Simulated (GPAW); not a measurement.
Computed results, one entry a study.

## In2S2 monolayer: work function by functional and basis

The cell holds 4 atoms: 2 S and 2 In. Its edges and angles: a = 3.912 Å, b = 3.912 Å, c = 19.177 Å, α = 90.0°, β = 90.0°, γ = 120.0°. Vacuum lies along c.

- method: GPAW, PAW setups; slab in vacuum (and 2 further levels or steps)
- program: GPAW 26.7.0
- settings of one run: mode pw, cutoff 400 eV, PBE, k mesh (9, 9), fermi-dirac smearing, smearing width 0.05 eV, nbands 160, dipole on, probe 4.8 Å, vac 7 Å
- cost: 9 runs, 13 min in all on 1 thread of Arm Neoverse V2, shared host (the runs of this entry)
- notes: Work functions of a gapped slab move with the place of the Fermi level in the gap; over the runs without a planted fault the highest filled level on the mesh lies 6.22 (lcao) to 6.74 eV (vdW-DF2) under the upper vacuum level. The layer’s cell and atoms come from the relaxation; spin-orbit coupling and temperature are left out.
- work function, both faces (Fermi level placed in the gap by the smearing): 5.45 eV
- ionisation energy from the upper face (highest filled level on the mesh): 6.36 eV
- electron affinity from the upper face (lowest empty Kohn-Sham level on the mesh): 4.67 eV
- dipole along the normal: -3.5e-4 e Å

With plane waves and PBE the ionisation energy from the upper face is 6.36 eV and the Kohn-Sham electron affinity 4.67 eV. The levels nearest the Fermi level on the mesh lie 1.69 eV apart, so the slab is gapped there: the smearing puts the Fermi level inside the gap, and from either face the ionisation energy is the work function plus 0.91 eV. Both are Kohn-Sham levels on the mesh, and semilocal gaps are too small, so the affinity tends to come out too large and the ionisation energy too small.

[Hosts, paths, dates, database ids (printed as entryN), source tags and the programs' standing remarks are cut or masked in the printed files.]
